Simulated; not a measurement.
**Simulated STM of Pt(111)-c(4x2)-Te, fcc site**

Aim: Tersoff-Hamann images and vacuum spectra of Pt(111)-c(4x2)-Te, fcc site.

Main program and level: unnamed code; plane-wave DFT, PBE-D3(BJ), built-in PAW, in the first sound run; inputs show where later runs differ.

**1. The structure**

The cell holds 17 atoms: 16 Pt and 1 Te. Its edges and angles: a = 5.544 Å, b = 4.801 Å, c = 26.080 Å, α = 90.0°, β = 90.0°, γ = 90.0°. Vacuum lies along c.

**2. Relaxation**

The structure is relaxed first, because levels and dipoles at a surface follow the positions of the outer atoms.

File input.yaml:

```yaml
crystal:
  lattice:
    - [5.5437171645, 0.0, 0.0]
    - [0.0, 4.8009998959, 0.0]
    - [0.0, 0.0, 26.0802367587]
  atoms:
    - { symbol: Pt, position: [0.0, 0.0, 0.3259172867] }
    - { symbol: Pt, position: [0.25, 0.5, 0.3259172867] }
    - { symbol: Pt, position: [0.5, 0.0, 0.3259172867] }
    - { symbol: Pt, position: [0.75, 0.5, 0.3259172867] }
    - { symbol: Pt, position: [0.0, 0.66666667, 0.4126961406] }
    - { symbol: Pt, position: [0.25, 0.16666667, 0.4126961406] }
    - { symbol: Pt, position: [0.5, 0.66666667, 0.4126961406] }
    - { symbol: Pt, position: [0.75, 0.16666667, 0.4126961406] }
    - { symbol: Pt, position: [0.0, 0.33333333, 0.4994749945] }
    - { symbol: Pt, position: [0.25, 0.83333333, 0.4994749945] }
    - { symbol: Pt, position: [0.5, 0.33333333, 0.4994749945] }
    - { symbol: Pt, position: [0.75, 0.83333333, 0.4994749945] }
    - { symbol: Pt, position: [0.0, 0.0, 0.5862538483] }
    - { symbol: Pt, position: [0.25, 0.5, 0.5862538483] }
    - { symbol: Pt, position: [0.5, 0.0, 0.5862538483] }
    - { symbol: Pt, position: [0.75, 0.5, 0.5862538483] }
    - { symbol: Te, position: [0.25, 0.1666666667, 0.6740827133] }
kpoints:
  mp_grid: { grid: [5, 6, 1] }
hamiltonian:
  xc: pbe
  dispersion: d3bj
scf:
  occupations: { method: fermi_dirac, width: 0.1 }
  convergence: { dr2_threshold: 1.0e-08 }
efield:
  axis: 3
  dipole_correction: true
  ramp_position: 0.97
  ramp_width: 0.06
relax:
  f_tol: 0.015
  max_steps: 90
  constraints: [{ sites: [0, 1, 2, 3, 4, 5, 6, 7] }]
output:
  write_potential: true
  write_density: true
  volumetric_format: npy
```

The run is started by

```bash
dft run input.yaml --threads 8 --pin off --max-ram 12288MiB --backend cpu --events-out ev --progress --plain --runs-dir out
```

Numbers of over 12 decimals in the logs are rounded to 6 here.

The log of the run:

```text
Engine: dft, aarch64-unknown-linux-gnu
Pseudopotentials: kind: paw
Pseudopotential: Pt, paw, valence charge 18, recommended cutoff 420 eV (normal), Pt.paw
Pseudopotential: Te, paw, valence charge 16, recommended cutoff 420 eV (normal), Te.paw
Functional definition: PBE
  parameter kappa = 0.804
  parameter beta = 0.066725
  exchange = pbe_x(kappa = kappa, mu = beta*pi^2/3)
  correlation = pbe_c(beta = beta)
Crystal: 17 atoms, lattice volume = 694.136 Å³
Basis set: ecut = 420 eV, 13525 PW (Γ), exchange–correlation on 80×72×360 points (8 copies of the dense FFT grid, shifted against one another)
Bands: 183, of which v1, the nominal top of the filled ones, is band 152 counted from 1 (151 counted from 0)
Symmetry: 2 space group operations
Space group: Pm (ITA 6), of the structure as read, at distance tolerance 8.9e-5 Å
k-points: 12 of 30 (time reversal used)
Non-local potential: Pt, projectors of the file, l = 0: 3, l = 1: 2, l = 2: 2, l = 3: 1
Non-local potential: Te, projectors of the file, l = 0: 2, l = 1: 2, l = 2: 2, l = 3: 2
PAW form: soft (Blöchl's): semilocal exchange-correlation on the pseudo side does not see the compensation charge
PAW one-centre angular grid: Pt, 590 points (default); XC on 64 Gauss nodes
PAW one-centre angular grid: Te, 590 points (default); XC on 64 Gauss nodes
Initial density: superposition of atomic densities (neutral atoms: chi_scale 0, normalization atom), corrected by the library's trained network
Initial wavefunctions: pseudopotential atomic-orbital guess
Functional: x = pbe(κ = 0.804, μ = 0.219515), c = pbe(β = 0.066725)
SCF iter   1: F=—  HF=-207355.042661 eV  |F-HF|=—  |Δ(HF+E_count)|=         —  Δρ=7.31e-3  dr2=3.52e0  ethr=1.77e-3  p=0.176 e·Å  D=4.58e-2 V/Å  ΔV_dip=-1.19 eV  dr2_dipole=2.66e-1  V_vac-E_F(+/−)=4.01/5.21 eV  ⟨swp⟩=7.5  Hψ=9168  notcnv=0  defer=113
efield: sawtooth ramp at fractional position 0.9700 (set: `efield.ramp_position`, or a place that a band, a saddle search or an elastic batch's reference lends), width 0.0600; the density the first Hamiltonian is built on has a dipole p = 0.176 e·Å; the dipole correction subtracts the counter field D = 4.58e-2 V/Å, which shifts the + side's vacuum level by -1.19 eV against the − side's; the planar-averaged density in the ramp window peaks in size at 1.9e-5 e/Å³
preconditioner: auto → LDOS  [metal: Δε(μ)=0.007 eV  Ē_g=7.320 eV  σ=0.100 eV  W_gap=0.02  n_scr=148 (ndim 8)  ℏωp=18.2 eV  f_vac=0.563  D(μ)=29.24/eV (n_scr^D=242)  β→1.0]
SCF iter   2: F=—  HF=-207354.984988 eV  |F-HF|=—  |Δ(HF+E_count)|=   5.77e-2  Δρ=3.42e-3  dr2=2.89e-1  ethr=1.16e-3  p=0.192 e·Å  D=5.00e-2 V/Å  ΔV_dip=-1.30 eV  dr2_dipole=3.62e-2  V_vac-E_F(+/−)=4.35/5.65 eV  ⟨swp⟩=2.0  Hψ=2633  notcnv=0  defer=170
SCF iter   3: F=—  HF=-207354.984983 eV  |F-HF|=—  |Δ(HF+E_count)|=   5.05e-6  Δρ=2.09e-3  dr2=1.26e-1  ethr=9.51e-5  p=0.176 e·Å  D=4.59e-2 V/Å  ΔV_dip=-1.20 eV  dr2_dipole=1.85e-3  V_vac-E_F(+/−)=4.40/5.60 eV  ⟨swp⟩=2.0  Hψ=3190  notcnv=0  defer=170
SCF iter   4: F=—  HF=-207354.970962 eV  |F-HF|=—  |Δ(HF+E_count)|=   1.40e-2  Δρ=6.57e-4  dr2=8.58e-3  ethr=4.14e-5  p=0.183 e·Å  D=4.78e-2 V/Å  ΔV_dip=-1.25 eV  dr2_dipole=2.36e-6  V_vac-E_F(+/−)=4.44/5.69 eV  ⟨swp⟩=2.0  Hψ=3109  notcnv=0  defer=170
SCF iter   5: F=—  HF=-207354.969392 eV  |F-HF|=—  |Δ(HF+E_count)|=   1.57e-3  Δρ=2.78e-4  dr2=1.13e-3  ethr=2.82e-6  p=0.181 e·Å  D=4.73e-2 V/Å  ΔV_dip=-1.23 eV  dr2_dipole=8.83e-6  V_vac-E_F(+/−)=4.45/5.68 eV  ⟨swp⟩=3.1  Hψ=3822  notcnv=0  defer=170
SCF iter   6: F=—  HF=-207354.969454 eV  |F-HF|=—  |Δ(HF+E_count)|=   6.23e-5  Δρ=1.20e-4  dr2=4.47e-4  ethr=3.72e-7  p=0.181 e·Å  D=4.71e-2 V/Å  ΔV_dip=-1.23 eV  dr2_dipole=3.84e-6  V_vac-E_F(+/−)=4.45/5.67 eV  ⟨swp⟩=1.8  Hψ=2454  notcnv=0  defer=170
SCF iter   7: F=—  HF=-207354.969441 eV  |F-HF|=—  |Δ(HF+E_count)|=   1.30e-5  Δρ=5.40e-5  dr2=6.16e-5  ethr=1.47e-7  p=0.180 e·Å  D=4.70e-2 V/Å  ΔV_dip=-1.23 eV  dr2_dipole=1.62e-6  V_vac-E_F(+/−)=4.45/5.67 eV  ⟨swp⟩=1.2  Hψ=2115  notcnv=0  defer=170
SCF iter   8: F=—  HF=-207354.969450 eV  |F-HF|=—  |Δ(HF+E_count)|=   8.68e-6  Δρ=1.62e-5  dr2=4.95e-6  ethr=2.03e-8  p=0.180 e·Å  D=4.70e-2 V/Å  ΔV_dip=-1.23 eV  dr2_dipole=2.97e-7  V_vac-E_F(+/−)=4.45/5.67 eV  ⟨swp⟩=2.0  Hψ=2692  notcnv=0  defer=170
SCF iter   9: F=—  HF=-207354.969282 eV  |F-HF|=—  |Δ(HF+E_count)|=   1.68e-4  Δρ=6.98e-6  dr2=7.92e-7  ethr=1.63e-9  p=0.180 e·Å  D=4.71e-2 V/Å  ΔV_dip=-1.23 eV  dr2_dipole=1.97e-10  V_vac-E_F(+/−)=4.45/5.67 eV  ⟨swp⟩=2.1  Hψ=3129  notcnv=0  defer=170
SCF iter  10: F=—  HF=-207354.969282 eV  |F-HF|=—  |Δ(HF+E_count)|=   2.31e-7  Δρ=3.66e-6  dr2=2.31e-7  ethr=2.61e-10  p=0.180 e·Å  D=4.71e-2 V/Å  ΔV_dip=-1.23 eV  dr2_dipole=7.11e-10  V_vac-E_F(+/−)=4.45/5.67 eV  ⟨swp⟩=2.0  Hψ=3034  notcnv=0  defer=170
SCF iter  11: F=—  HF=-207354.969282 eV  |F-HF|=—  |Δ(HF+E_count)|=   6.69e-8  Δρ=1.92e-6  dr2=6.32e-8  ethr=7.61e-11  p=0.181 e·Å  D=4.71e-2 V/Å  ΔV_dip=-1.23 eV  dr2_dipole=5.97e-11  V_vac-E_F(+/−)=4.45/5.67 eV  ⟨swp⟩=2.0  Hψ=3018  notcnv=0  defer=170
SCF iter  12: F=-207354.969282 eV  HF=-207354.969282 eV  |F-HF|=1.35e-8  |Δ(HF+E_count)|=   1.99e-8  Δρ=6.76e-7  dr2=8.08e-9  ethr=3.29e-12  p=0.181 e·Å  D=4.71e-2 V/Å  ΔV_dip=-1.23 eV  dr2_dipole=2.78e-11  V_vac-E_F(+/−)=4.45/5.67 eV  ⟨swp⟩=8.0  Hψ=15478  notcnv=0
SCF 1 converged in 12 iterations: F = -207354.969282 eV  dr2 = 8.08e-9
  greatest PAW one-centre occupation: 1.000 electrons in one spin orbital (limit 2), on the Pt atom at site 11 (counted from 0), in its partial waves of l = 0
relax step   1: F+E_penalty+E_count = -207354.96928195 eV  Δ(F+E_penalty+E_count) = +0.000e0 eV  max|allowed force component| = 2.336e0 eV/Å  Δτ_max = 0.0000 Å  (12 SCF iters, accepted)
Initial density: handed on by an earlier stage of this run
Initial wavefunctions: those handed on with the density
iter 1 solved again at ethr=2.20e-4 eV; its pass at ethr=3.10e-3 eV (dr2=6.70e-1 eV) is discarded
SCF iter   1: F=—  HF=-207355.482800 eV  |F-HF|=—  |Δ(HF+E_count)|=         —  Δρ=5.57e-3  dr2=5.91e-1  ethr=2.20e-4  p=0.181 e·Å  D=4.71e-2 V/Å  ΔV_dip=-1.23 eV  dr2_dipole=1.80e-1  V_vac-E_F(+/−)=4.45/5.67 eV  ⟨swp⟩=1.6  Hψ=7354  notcnv=0  defer=170
[...]
SCF iter   1: F=—  HF=-207355.477391 eV  |F-HF|=—  |Δ(HF+E_count)|=         —  Δρ=2.63e-4  dr2=3.72e-4  ethr=6.61e-7  p=0.214 e·Å  D=5.58e-2 V/Å  ΔV_dip=-1.46 eV  dr2_dipole=9.53e-5  V_vac-E_F(+/−)=4.22/5.68 eV  ⟨swp⟩=2.8  Hψ=3980  notcnv=0  defer=171
efield: sawtooth ramp at fractional position 0.9700 (set: `efield.ramp_position`, or a place that a band, a saddle search or an elastic batch's reference lends), width 0.0600; the density the first Hamiltonian is built on has a dipole p = 0.214 e·Å; the dipole correction subtracts the counter field D = 5.58e-2 V/Å, which shifts the + side's vacuum level by -1.46 eV against the − side's; the planar-averaged density in the ramp window peaks in size at 3.8e-6 e/Å³
preconditioner: auto → LDOS  [metal: Δε(μ)=0.002 eV  Ē_g=7.475 eV  σ=0.100 eV  W_gap=0.00  n_scr=148 (ndim 8)  ℏωp=18.2 eV  f_vac=0.567  D(μ)=27.50/eV (n_scr^D=222)  β→1.0]
SCF iter   2: F=—  HF=-207355.477387 eV  |F-HF|=—  |Δ(HF+E_count)|=   3.43e-6  Δρ=8.26e-5  dr2=1.00e-4  ethr=1.22e-7  p=0.214 e·Å  D=5.58e-2 V/Å  ΔV_dip=-1.46 eV  dr2_dipole=1.05e-5  V_vac-E_F(+/−)=4.22/5.68 eV  ⟨swp⟩=2.0  Hψ=4107  notcnv=0  defer=171
SCF iter   3: F=—  HF=-207355.477376 eV  |F-HF|=—  |Δ(HF+E_count)|=   1.15e-5  Δρ=4.47e-5  dr2=3.44e-5  ethr=3.30e-8  p=0.214 e·Å  D=5.58e-2 V/Å  ΔV_dip=-1.46 eV  dr2_dipole=2.78e-9  V_vac-E_F(+/−)=4.22/5.68 eV  ⟨swp⟩=2.2  Hψ=3791  notcnv=0  defer=171
SCF iter   4: F=—  HF=-207355.477356 eV  |F-HF|=—  |Δ(HF+E_count)|=   1.96e-5  Δρ=1.61e-5  dr2=2.78e-6  ethr=1.13e-8  p=0.214 e·Å  D=5.58e-2 V/Å  ΔV_dip=-1.46 eV  dr2_dipole=3.36e-8  V_vac-E_F(+/−)=4.22/5.68 eV  ⟨swp⟩=2.8  Hψ=3604  notcnv=0  defer=171
SCF iter   5: F=—  HF=-207355.477142 eV  |F-HF|=—  |Δ(HF+E_count)|=   2.14e-4  Δρ=5.48e-6  dr2=4.88e-7  ethr=9.16e-10  p=0.214 e·Å  D=5.58e-2 V/Å  ΔV_dip=-1.46 eV  dr2_dipole=7.87e-11  V_vac-E_F(+/−)=4.22/5.68 eV  ⟨swp⟩=2.0  Hψ=3506  notcnv=0  defer=171
SCF iter   6: F=—  HF=-207355.477142 eV  |F-HF|=—  |Δ(HF+E_count)|=   5.37e-8  Δρ=2.60e-6  dr2=1.39e-7  ethr=1.61e-10  p=0.214 e·Å  D=5.58e-2 V/Å  ΔV_dip=-1.46 eV  dr2_dipole=1.19e-10  V_vac-E_F(+/−)=4.22/5.68 eV  ⟨swp⟩=2.0  Hψ=3176  notcnv=0  defer=171
SCF iter   7: F=—  HF=-207355.477142 eV  |F-HF|=—  |Δ(HF+E_count)|=   4.41e-8  Δρ=1.05e-6  dr2=1.80e-8  ethr=4.58e-11  p=0.214 e·Å  D=5.58e-2 V/Å  ΔV_dip=-1.46 eV  dr2_dipole=3.87e-10  V_vac-E_F(+/−)=4.22/5.68 eV  ⟨swp⟩=2.0  Hψ=2919  notcnv=0  defer=171
SCF iter   8: F=-207355.477142 eV  HF=-207355.477142 eV  |F-HF|=7.97e-9  |Δ(HF+E_count)|=   1.25e-8  Δρ=4.77e-7  dr2=2.73e-9  ethr=3.29e-12  p=0.214 e·Å  D=5.58e-2 V/Å  ΔV_dip=-1.46 eV  dr2_dipole=5.21e-11  V_vac-E_F(+/−)=4.22/5.68 eV  ⟨swp⟩=9.1  Hψ=14376  notcnv=0
SCF 6 converged in 8 iterations: F = -207355.477142 eV  dr2 = 2.73e-9
relax step   6: F+E_penalty+E_count = -207355.47714233 eV  Δ(F+E_penalty+E_count) = -1.521e-4 eV  max|allowed force component| = 2.895e-3 eV/Å  Δτ_max = 0.0056 Å  (8 SCF iters, accepted)
NSCF: frozen V_eff on 12 k-points
the band table was solved once a step of the walk had ended and its energy, with any forces and stress, was formed, with the checks that follow a solve (10567 applications of the Hamiltonian). They found nothing against the state; the energy, forces and stress were not computed again (output.eigenvalues in the input reference)
WARN: The output density's exchange-correlation potential varies sharply where the density is thin. Do not read a vacuum level from v_tot or v_xc, or from such a field of the output density. On a cell that repeats whose density bears no net charge and no dipole along the vacuum's axis use v_es (v_loc + v_h of the components); under efield.dipole_correction with no amplitude use v_es + v_field, which holds any externa [...]
SCF converged after 8 iterations
Free energy (F): -207355.477142 eV
Harris-Foulkes:  -207355.477142 eV  (|F-HF|=7.97e-9)
Internal energy: -207354.595871 eV  (E = F + TS)
E sigma→0 (E₀):  -207355.036507 eV
Entropy (-TS):   -0.881271 eV (-51.839 meV/atom)
Fermi energy:    5.545501 eV
Dipole field:    D = 0.055819 V/Å  (p = 0.214124 e·Å, saw-weighted, corrected)
Work function:   Φ+ = 4.2198 eV   Φ− = 5.6756 eV
Levels:          The Fermi level and band energies are counted from a zero that moves with the ramp; work functions are not
--- Per-component energies (eV) ---
  E_band       = -7451.316290
  E_kinetic    = 10379.228953
  E_local      = -567469.189640  (includes V_loc(G=0)·N_el)
  E_nonlocal   = 2889.578147
  E_hartree    = 278337.977069
  E_xc         = -4308.120569
  E_vxc        = -4942.849332  (∫ρ·V_xc dr)
  E_paw        = -155927.790248  (= ΣΔE_a)
  E_vpaw       = -4998.265276  (= ΣTr[D̂ρ^β])
  E_aug_tail   = 0.002983  (compensation charges beyond the density's cutoff)
  E_efield     = 0.005976  (sawtooth field / dipole correction)
  E_vefield    = 14.218556  (∫n·V_field dr)
  E_ewald      = 228753.640660
  E_disp       = -9.929201  (pairwise vdW)
  E_smearing   = -0.881271  (= −TS)
  E_closure    = -0.000000  (closes the sum)
  Σ components = -207355.477142   (vs F -207355.477142, Δ=0.00e0)
--- Forces (eV/Å), atoms counted from 1 ---
  atom   1  Pt     0.00137667     0.02101705    -0.30187456
  atom   2  Pt     0.00000000    -0.00837497    -0.50225671
  atom   3  Pt    -0.00137667     0.02101705    -0.30187456
  atom   4  Pt     0.00000000     0.01453401    -0.30454715
  atom   5  Pt     0.06740685    -0.00545334     0.34156957
  atom   6  Pt     0.00000000     0.06445343     0.38575622
  atom   7  Pt    -0.06740685    -0.00545334     0.34156957
  atom   8  Pt     0.00000000    -0.10228481     0.33326100
  atom   9  Pt     0.00071752     0.00000334     0.00057883
  atom  10  Pt     0.00000000     0.00043283    -0.00154445
  atom  11  Pt    -0.00071752     0.00000334     0.00057883
  atom  12  Pt     0.00000000     0.00089567     0.00115129
  atom  13  Pt    -0.00034085    -0.00033556     0.00040064
  atom  14  Pt     0.00000000     0.00232410     0.00184124
  atom  15  Pt     0.00034085    -0.00033556     0.00040064
  atom  16  Pt     0.00000000    -0.00289534     0.00273425
  atom  17  Te     0.00000000     0.00044902     0.00225103
  max |Σ_I F_I| component: 4.32e-6 eV/Å
--- Band table (eV; the first three rows and the last of 12) ---
  k-point 0: bands = [... 148 lower, 5.6425, 5.6809, 5.7684, 5.7859, 5.8267, 5.8656, 5.8742, 6.0095, ... 27 higher]
  k-point 1: bands = [... 148 lower, 5.4793, 5.5573, 5.5602, 5.6374, 5.7509, 5.7908, 5.8394, 5.9336, ... 27 higher]
  k-point 2: bands = [... 148 lower, 5.3723, 5.3979, 5.4730, 5.5451, 5.5809, 5.6039, 5.7540, 5.8256, ... 27 higher]
  k-point 11: bands = [... 148 lower, 5.2346, 5.2825, 5.3064, 5.3389, 5.4094, 5.4637, 5.5250, 5.6620, ... 27 higher]
--- Relaxed structure (6 steps of the walk, 5 accepted, 0 SCFs on fresh bases) ---
  F+E_penalty+E_count = -207355.47714233 eV   max|allowed force component| = 2.895e-3 eV/Å
  atoms:
    - { symbol: Pt, position: [0.0, 0.0, 0.325917] }
    - { symbol: Pt, position: [0.250000, 0.5, 0.325917] }
    - { symbol: Pt, position: [0.500000, 0.0, 0.325917] }
    - { symbol: Pt, position: [0.75, 0.5, 0.325917] }
    - { symbol: Pt, position: [0.0, 0.66666667, 0.412696] }
    - { symbol: Pt, position: [0.250000, 0.16666667, 0.412696] }
    - { symbol: Pt, position: [0.500000, 0.66666667, 0.412696] }
    - { symbol: Pt, position: [0.75, 0.16666667, 0.412696] }
    - { symbol: Pt, position: [7.215270788517547e-5, 0.331598, 0.499616] }
    - { symbol: Pt, position: [0.250000, 0.827888, 0.500329] }
    - { symbol: Pt, position: [0.499928, 0.331598, 0.499616] }
    - { symbol: Pt, position: [0.75, 0.836833, 0.500981] }
    - { symbol: Pt, position: [-0.010819, -0.011028, 0.590050] }
    - { symbol: Pt, position: [0.250000, 0.507970, 0.588315] }
    - { symbol: Pt, position: [0.510819, -0.011028, 0.590050] }
    - { symbol: Pt, position: [0.75, 0.492214, 0.587910] }
    - { symbol: Te, position: [0.250000, 0.171009, 0.664840] }
```

It took 4.8 min on 8 threads of Arm Neoverse N1, shared host; peak memory 4.9 GiB; 38 min of CPU time.

The steps of the relaxation:

```
step  energy less that of the first step (eV)  largest force component (eV/Å)
   1                                   0.0000                          2.3365
   2                                  -0.4761                          0.4635
   3                                  -0.5016                          0.3020
   4                                  -0.4973                          0.1103
   5                                  -0.5077                          0.0250
   6                                  -0.5079                          0.0029
```

Relaxation step 4 was tried and not accepted.

Forces are held to the 2 operations that the run works with; a distortion that breaks them can't arise in this run.

The atoms that moved most (Å):

```
atom      dx      dy      dz  length
Te17   0.000   0.021  -0.241   0.242
Pt15   0.060  -0.053   0.099   0.127
Pt13  -0.060  -0.053   0.099   0.127
Pt14   0.000   0.038   0.054   0.066
Pt16   0.000  -0.037   0.043   0.057
Pt12   0.000   0.017   0.039   0.043
Pt10   0.000  -0.026   0.022   0.034
 Pt9   0.000  -0.008   0.004   0.009
```

This step gave:

```
energy at zero smearing        : -207355.0365 eV
work function, upper face      : 4.220 eV
work function, lower face      : 5.676 eV
dipole along the normal        : 0.2141 e·Å
step between the vacuum levels : -1.456 eV
```

The relaxation took 6 steps and lowered the energy by 0.51 eV; the largest force on the free atoms ends at 0.0029 eV/Å.

The work function of the upper face is 4.22 eV.

(Part 1 of 3 ends here.)

[Logs are printed without paths, hosts, clocks, repeated set-up lines and the standing remarks that a program may print on its own settings, such as how far it seeks lower states.]

[Hosts, paths, dates, database ids (printed as entryN), source tags and the programs' standing remarks are cut or masked in the printed files.]
